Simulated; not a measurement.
# Scatterers in a linear Mg chain

Wanted: T(E), conductance and thermopower of the chain with each of a few defects.

Method: DFT RPBE, plane waves, PAW; relaxation of a chain's period, in the first sound run; inputs show where later runs differ.

Most raw output is cut from this account.

### Step 1. The starting structure

The cell holds 1 atom: 1 Mg. Cell: a = 7.500 Å, b = 7.500 Å, c = 2.623 Å, α = 90.0°, β = 90.0°, γ = 90.0°. Vacuum lies along a and b. The structure's axis is c.

### Step 2. The relaxed wire

Band widths follow the bond lengths, so the chain is relaxed first. The atoms and the third cell vector are free; the box across stays fixed as vacuum. Moments are seeded so that a magnetic state can form if it lies lower. A Fermi-Dirac smearing is set since the result may be a metal. The pressure printed is a third of the stress's trace over the whole box, vacuum included; only the stress along the axis is relaxed.

File input.yaml:

```yaml
crystal:
  lattice:
    - [7.5, 0.0, 0.0]
    - [0.0, 7.5, 0.0]
    - [0.0, 0.0, 2.6226]
  atoms:
    - { symbol: Mg, position: [0.5, 0.5, 0.0], spin: 0.5 }
magnetization:
  spin_polarized: true
kpoints:
  mp_grid: { grid: [1, 1, 31] }
scf:
  occupations: { method: fermi_dirac, width: 0.05 }
hamiltonian:
  xc: rpbe
relax:
  cell: { fix: [a, b, alpha, beta, gamma] }
  max_steps: 60
```

Command:

```
> dft run input.yaml --threads 4 --pin off --max-ram 8192MiB --backend cpu --events-out ev --progress --plain --runs-dir out
```

Run time: 9.2 s. Hardware: 4 threads of Arm Neoverse V2, shared host; peak memory 0.3 GiB; 33 s of CPU time.

The steps of the relaxation:

```
step  energy less that of the first step (eV)  largest force component (eV/Å)  pressure (GPa)  volume (Å³)
   1                                   0.0000                          0.0000            1.37       147.52
   2                                  -0.1615                          0.0000            0.84       154.71
   3                                  -0.2637                          0.0000            0.39       161.90
   4                                  -0.3142                          0.0000            0.03       169.28
   5                                  -0.3241                          0.0000           -0.14       174.11
   6                                  -0.3244                          0.0000           -0.17       175.03
  7*                                  -0.3265                          0.0000           -0.14       175.03
   8                                  -0.3266                          0.0000           -0.16       175.71
  9*                                  -0.3266                          0.0000           -0.16       175.71
```

Relaxation steps marked * repeat the geometry before them on a plane-wave basis chosen anew for their cell, so energy and pressure can jump there.

```
cell as run  before  after   change
      c (Å)   2.623  3.124  +19.1 %
```

Final coordinates:

```
Mg
1.0
     7.50000    0.00000    0.00000
     0.00000    7.50000    0.00000
     0.00000    0.00000    3.12370
Mg
1
Cartesian
  3.7500 3.7500 0.0000
```

This step gave:

```yaml
energy_at_zero_smearing: -1925.5583 eV
cell_length_along_the_wire: 3.124 Å
```

The cell's length comes to 3.124 Å with no moment. That is +19 % against the start, more than a small adjustment.

The cell grew by 19.1 % in its periodic edges.

### Step 3. The wire at its relaxed period

This step: DFT RPBE, plane waves, PAW; channels and complex bands of a perfect chain.

At the relaxed period the Bloch states of the perfect chain are found at each energy: those that move forward count the open channels, and those that decay describe how a disturbance dies away inside the wire itself. An energy step of 0.035 eV is under the 0.039 eV that the program asks for its thermal average at 300 K.

input.yaml, the sections that differ from step 2:

```yaml
crystal:
  lattice:
    - [7.5, 0.0, 0.0]
    - [0.0, 7.5, 0.0]
    - [0.0, 0.0, 3.1236977127]
  atoms:
    - { symbol: Mg, position: [0.5, 0.5, 0.0] }
kpoints:
  mp_grid: { grid: [1, 1, 26] }
output:
  transmission:
    e_range: [-2, 2]
    de: 0.035
    kmesh: [1, 1]
    reduced_basis: true
    leads: [[0, 0]]
# scf, hamiltonian: as in step 2
# magnetization: removed
# relax: removed
```

It took 14 s on 4 threads; peak memory 0.36 GiB.

Numbers from this step:

```
energy at zero smearing                                         : -1925.5575 eV
channels at the energy nearest the Fermi level, one spin        : 0
conductance of the lead as this run defines it                  : 1.34e-4 G₀
slowest decay in the lead at the energy nearest the Fermi level : 0.0368 Å⁻¹
band gap                                                        : 0.5339 eV
```

The open channels of the lead, one spin by energy, zero at the Fermi level:

energy (eV), open channels of the lead, one spin and a bar:
```
    -2.00       1.00 ########
    -1.90       1.00 ########
    -1.79       1.00 ########
    -1.69       1.00 ########
    -1.58       1.00 ########
    -1.48       1.00 ########
    -1.37       1.00 ########
    -1.23       1.00 ########
    -1.12       1.00 ########
    -1.02       1.00 ########
    -0.92       1.00 ########
    -0.81       1.00 ########
    -0.70       1.00 ########
    -0.60       1.00 ########
    -0.49       1.00 ########
    -0.39       1.00 ########
    -0.28       1.00 ########
    -0.18       0.00 
    -0.07       0.00 
    -0.01       0.00 
     0.07       0.00 
     0.17       0.00 
     0.28       0.00 
     0.38       3.00 ######################
     0.48       3.00 ######################
     0.59       3.00 ######################
     0.69       3.00 ######################
     0.80       3.00 ######################
     0.91       3.00 ######################
     1.01       3.00 ######################
     1.11       3.00 ######################
     1.22       3.00 ######################
     1.36       3.00 ######################
     1.47       3.00 ######################
     1.57       4.00 ##############################
     1.68       4.00 ##############################
     1.78       4.00 ##############################
     1.89       4.00 ##############################
     1.99       4.00 ##############################
```

The slowest values at each energy, most degenerate partners merged, listed up to 1.5 1/Å. Im kz of the slowest decaying states against energy, zero at the Fermi level:

```
energy (eV)  decay 1 (Å⁻¹)  decay 2 (Å⁻¹)  decay 3 (Å⁻¹)  decay 4 (Å⁻¹)
     -2.000          0.794          0.962           1.10           1.28
     -1.790          0.757          0.934           1.07           1.26
     -1.615          0.725          0.909           1.05           1.24
     -1.405          0.684          0.879           1.02           1.22
     -1.195          0.640          0.847          0.997           1.19
     -0.985          0.593          0.814          0.969           1.17
     -0.810          0.551          0.786          0.945           1.15
     -0.600          0.496          0.750          0.915           1.13
     -0.390          0.435          0.713          0.884           1.10
     -0.215         0.0147          0.375          0.680          0.858
     -0.005         0.0368          0.288          0.638          0.825
      0.205         0.0285          0.159          0.593          0.791
      0.415          0.545          0.755           1.00           1.07
      0.590          0.501          0.724          0.978           1.05
      0.800          0.443          0.685          0.950           1.02
      1.010          0.375          0.644          0.920          0.992
      1.185          0.307          0.607          0.895          0.968
      1.395          0.197          0.559          0.863          0.939
      1.605          0.508          0.831          0.908          0.973
      1.815          0.450          0.797          0.877          0.944
```

By hand: the program gives 1.8481 × 10^10 S/m² over the cell's cross-section of 56.25 Å² = 5.625 × 10^-19 m², so one cell conducts 1.040 × 10^-8 S. Divided by G0 = 2e²/h = 7.748 × 10^-5 S this is 1.3e-4 G0, a resistance of 96195 kΩ.

At the computed energy nearest the Fermi level there are 0 channels a spin, and the thermal average gives 1.3e-4 G₀; the gap is 0.53 eV.

### Step 4. Relaxation of the scattering region, defect H placed at the side, bridge site

This step: DFT RPBE, plane waves, PAW; relaxation of a junction in a chain, ends held.

System of this step: linear Mg chain, H placed at the side, bridge site. The cell holds 13 atoms: 12 Mg and 1 H. Its edges and angles: a = 7.500 Å, b = 7.500 Å, c = 37.484 Å, α = 90.0°, β = 90.0°, γ = 90.0°. Regions: held atoms, 7 atoms (7 Mg); free atoms, 6 atoms (5 Mg and 1 H). Vacuum lies along a and b. The structure's axis is c.

6 atoms at the defect are free to relax, while 7 stay where the perfect chain has them, so that the ends still repeat as a lead.

File input.yaml:

```yaml
crystal:
  lattice:
    - [7.5, 0.0, 0.0]
    - [0.0, 7.5, 0.0]
    - [0.0, 0.0, 37.4843725519]
  atoms:
    - { symbol: Mg, position: [0.5, 0.5, 0.0] }
    - { symbol: Mg, position: [0.5, 0.5, 0.083333333] }
    - { symbol: Mg, position: [0.5, 0.5, 0.166666667] }
    - { symbol: Mg, position: [0.5, 0.5, 0.25] }
    - { symbol: Mg, position: [0.5, 0.5, 0.333333333] }
    - { symbol: Mg, position: [0.5, 0.5, 0.416666667] }
    - { symbol: Mg, position: [0.5, 0.5, 0.5] }
    - { symbol: Mg, position: [0.5, 0.5, 0.583333333] }
    - { symbol: Mg, position: [0.5, 0.5, 0.666666667] }
    - { symbol: Mg, position: [0.5, 0.5, 0.75] }
    - { symbol: Mg, position: [0.5, 0.5, 0.833333333] }
    - { symbol: Mg, position: [0.5, 0.5, 0.916666667] }
    - { symbol: H, position: [0.5, 0.637537122, 0.534982578] }
kpoints:
  mp_grid: { grid: [1, 1, 2] }
scf:
  occupations: { method: fermi_dirac, width: 0.05 }
hamiltonian:
  xc: rpbe
relax:
  constraints: [{ sites: [0, 1, 2, 3, 9, 10, 11] }]
  f_tol: 0.03
  max_steps: 40
```

It took 17 s on 4 threads; peak memory 1.8 GiB; 66 s of CPU time.

Relaxation path:

```
step  energy less that of the first step (eV)  largest force component (eV/Å)
   1                                   0.0000                          1.2490
   2                                  -0.1682                          0.4628
   3                                  -0.2059                          0.0945
   4                                  -0.2126                          0.0433
   5                                  -0.2138                          0.0124
```

Forces are held to the 2 operations that the run works with; a distortion that breaks them can't arise in this run.

The atoms that moved most (Å):

```
atom     dx      dy      dz  length
 H13  0.000   0.153   0.310   0.346
 Mg6  0.000   0.077   0.163   0.180
 Mg7  0.000  -0.072   0.122   0.141
 Mg9  0.000   0.079  -0.061   0.100
 Mg5  0.000  -0.012   0.093   0.094
 Mg8  0.000  -0.085  -0.016   0.086
```

This step gave:

| Item | Value |
| --- | --- |
| energy at zero smearing | -23122.3982 eV |

The largest force component on a free atom ends at 0.012 eV/Å, under the limit of 0.03. H ends nearest to Mg at 1.95 Å and Mg at 1.96 Å.

### Step 5. The open system, defect H placed at the side, bridge site

This step: DFT RPBE, plane waves, PAW; transmission of a junction in a chain.

The cell is now read as a scatterer between two semi-infinite leads, named by two sites one period apart. The scattering states in its self-consistent potential are matched to the leads' states at each energy. One point across is taken, as for a wire in vacuum.

File input.yaml:

```yaml
crystal:
  lattice:
    - [7.5, 0.0, 0.0]
    - [0.0, 7.5, 0.0]
    - [0.0, 0.0, 37.4843725519]
  atoms:
    - { symbol: Mg, position: [0.5, 0.5, 0.0] }
    - { symbol: Mg, position: [0.5, 0.5, 0.083333333] }
    - { symbol: Mg, position: [0.5, 0.5, 0.166666667] }
    - { symbol: Mg, position: [0.5, 0.5, 0.25] }
    - { symbol: Mg, position: [0.5, 0.4983739505, 0.3358234171] }
    - { symbol: Mg, position: [0.5, 0.5102677405, 0.4210139082] }
    - { symbol: Mg, position: [0.5, 0.4904213403, 0.5032512635] }
    - { symbol: Mg, position: [0.5, 0.488683125, 0.5828983983] }
    - { symbol: Mg, position: [0.5, 0.5105005253, 0.6650420246] }
    - { symbol: Mg, position: [0.5, 0.5, 0.75] }
    - { symbol: Mg, position: [0.5, 0.5, 0.833333333] }
    - { symbol: Mg, position: [0.5, 0.5, 0.916666667] }
    - { symbol: H, position: [0.5, 0.6579980778, 0.5432443817] }
kpoints:
  mp_grid: { grid: [1, 1, 4] }
scf:
  occupations: { method: fermi_dirac, width: 0.05 }
hamiltonian:
  xc: rpbe
output:
  transmission:
    e_range: [-2, 2]
    de: 0.035
    kmesh: [1, 1]
    reduced_basis: true
    leads: [[11, 0]]
  dos: { projected: true, e_range: [-4, 3] }
  write_potential: true
  write_density: true
  volumetric_format: npy
```

Run time: 76 s. Hardware: 4 threads; peak memory 3.1 GiB.

Numbers from this step:

* energy at zero smearing: -23122.3828 eV
* transmission at the energy nearest the Fermi level, one spin: 0
* step of the lead's Hamiltonian: 4 meV
* slowest decay in the lead at the energy nearest the Fermi level: 0.0369 Å⁻¹
* conductance of the junction: 1.26e-5 G₀

The transmission, one spin by energy, zero at the Fermi level:

energy (eV), transmission, one spin and a bar:
```
    -2.00       0.19 ##
    -1.90       0.17 ##
    -1.79       0.16 ##
    -1.69       0.15 ##
    -1.58       0.13 ##
    -1.48       0.12 #
    -1.37       0.11 #
    -1.23       0.09 #
    -1.12       0.07 #
    -1.02       0.05 #
    -0.92       0.03 
    -0.81       0.01 
    -0.70       0.00 
    -0.60       0.01 
    -0.49       0.04 #
    -0.39       0.07 #
    -0.28       0.01 
    -0.18       0.00 
    -0.07       0.00 
    -0.01       0.00 
     0.07       0.00 
     0.17       0.00 
     0.28       0.21 ###
     0.38       0.78 #########
     0.48       0.92 ###########
     0.59       1.06 #############
     0.69       1.46 #################
     0.80       1.79 #####################
     0.91       1.93 #######################
     1.01       2.00 ########################
     1.11       2.05 ########################
     1.22       2.08 #########################
     1.36       2.12 #########################
     1.47       2.14 #########################
     1.57       2.16 #########################
     1.68       2.18 ##########################
     1.78       2.21 ##########################
     1.89       2.31 ###########################
     1.99       2.55 ##############################
```

Open channels of the lead, one spin against energy, zero at the Fermi level:

```
energy (eV)  open channels of the lead, one spin
      -2.00                                    1
      -1.90                                    1
      -1.79                                    1
      -1.69                                    1
      -1.58                                    1
      -1.48                                    1
      -1.37                                    1
      -1.23                                    1
      -1.12                                    1
      -1.02                                    1
      -0.92                                    1
      -0.81                                    1
      -0.70                                    1
      -0.60                                    1
      -0.49                                    1
      -0.39                                    1
      -0.28                                    1
      -0.18                                    0
      -0.07                                    0
      -0.01                                    0
       0.07                                    0
       0.17                                    0
       0.28                                    3
       0.38                                    3
       0.48                                    3
       0.59                                    3
       0.69                                    3
       0.80                                    3
       0.91                                    3
       1.01                                    3
       1.11                                    3
       1.22                                    3
       1.36                                    3
       1.47                                    3
       1.57                                    4
       1.68                                    4
       1.78                                    4
       1.89                                    4
       1.99                                    4
```

Projected DOS an atom over height of the atomic layer and energy from the Fermi level. Layers: Mg Mg Mg Mg Mg Mg Mg H Mg Mg Mg Mg Mg (hydrogen named only where alone); broadened by a Gaussian of 0.15 eV, since few k-points sample the long cell.

Ten even steps from '0' (0.00 states/eV) to '9' (1.51 states/eV), each cell a mean:
```
0000000000000
0000000000000
0000001010000
1111111011111
1111111011111
0000011111000
0000001110000
0000012110000
0000013131000
2210003230001
1111002120011
0023102130132
1112202120221
3302412121420
2221422012302
2241331013314
2314151016142
3324171018142
4443690008535
6557960005955
8898410002798
6542000000245
```
Columns: height of the atomic layer (Å) from 0 to 34.4 (not evenly spaced); rows upwards: energy from the Fermi level (eV) from -3.98 to 1.47.

The conductance is 1.3e-5 G₀, with 0 channels a spin open in the lead. The lead's Hamiltonian steps by 4.0 meV, which the program lets pass, though it counts in the error estimate. The largest term of the program's error estimate is 59 %.

### Step 6. Relaxing the junction, defect Cl placed at the side, bridge site

This step: DFT RPBE, plane waves, PAW; relaxation of a junction in a chain, ends held.

System of this step: linear Mg chain, Cl placed at the side, bridge site. The cell holds 13 atoms: 12 Mg and 1 Cl. Cell: a = 7.500 Å, b = 7.500 Å, c = 37.484 Å, α = 90.0°, β = 90.0°, γ = 90.0°. Regions: held atoms, 7 atoms (7 Mg); free atoms, 6 atoms (5 Mg and 1 Cl). Vacuum lies along a and b. The structure's axis is c.

File input.yaml:

```yaml
crystal:
  lattice:
    - [7.5, 0.0, 0.0]
    - [0.0, 7.5, 0.0]
    - [0.0, 0.0, 37.4843725519]
  atoms:
    - { symbol: Mg, position: [0.5, 0.5, 0.0] }
    - { symbol: Mg, position: [0.5, 0.5, 0.083333333] }
    - { symbol: Mg, position: [0.5, 0.5, 0.166666667] }
    - { symbol: Mg, position: [0.5, 0.5, 0.25] }
    - { symbol: Mg, position: [0.5, 0.5, 0.333333333] }
    - { symbol: Mg, position: [0.5, 0.5, 0.416666667] }
    - { symbol: Mg, position: [0.5, 0.5, 0.5] }
    - { symbol: Mg, position: [0.5, 0.5, 0.583333333] }
    - { symbol: Mg, position: [0.5, 0.5, 0.666666667] }
    - { symbol: Mg, position: [0.5, 0.5, 0.75] }
    - { symbol: Mg, position: [0.5, 0.5, 0.833333333] }
    - { symbol: Mg, position: [0.5, 0.5, 0.916666667] }
    - { symbol: Cl, position: [0.5, 0.761156836, 0.534982578] }
kpoints:
  mp_grid: { grid: [1, 1, 2] }
scf:
  occupations: { method: fermi_dirac, width: 0.05 }
hamiltonian:
  xc: rpbe
relax:
  constraints: [{ sites: [0, 1, 2, 3, 9, 10, 11] }]
  f_tol: 0.03
  max_steps: 40
```

It took 23 s on 4 threads; peak memory 1.8 GiB; 87 s of CPU time.

This run has no spin polarisation although its electron count is odd.

Step by step:

```
step  energy less that of the first step (eV)  largest force component (eV/Å)
   1                                   0.0000                          0.3949
   2                                  -0.0477                          0.2600
   3                                  -0.0759                          0.0757
   4                                  -0.0803                          0.0160
   5                                  -0.0808                          0.0128
   6                                  -0.0810                          0.0113
   7                                  -0.0812                          0.0056
```

The run keeps the 2 symmetry operations that it works with, so distortions that break them were not tested.

The atoms that moved most (Å):

```
atom     dx      dy      dz  length
Cl13  0.000   0.236   0.296   0.378
 Mg7  0.000   0.147   0.131   0.197
 Mg8  0.000   0.170  -0.024   0.171
 Mg6  0.000   0.052   0.162   0.170
 Mg9  0.000   0.076  -0.061   0.097
 Mg5  0.000  -0.010   0.090   0.091
```

This step gave:

```
energy at zero smearing : -24192.9022 eV
```

The largest force component on a free atom ends at 0.006 eV/Å, under the limit of 0.03. Cl ends nearest to Mg at 2.52 Å and Mg at 2.52 Å.

(Continued in part 2 of 2.)

[Logs are printed without paths, hosts, clocks, repeated set-up lines and the standing remarks that a program may print on its own settings, such as how far it seeks lower states.]

[Hosts, paths, dates, database ids (printed as entryN), source tags and the programs' standing remarks are cut or masked in the printed files.]
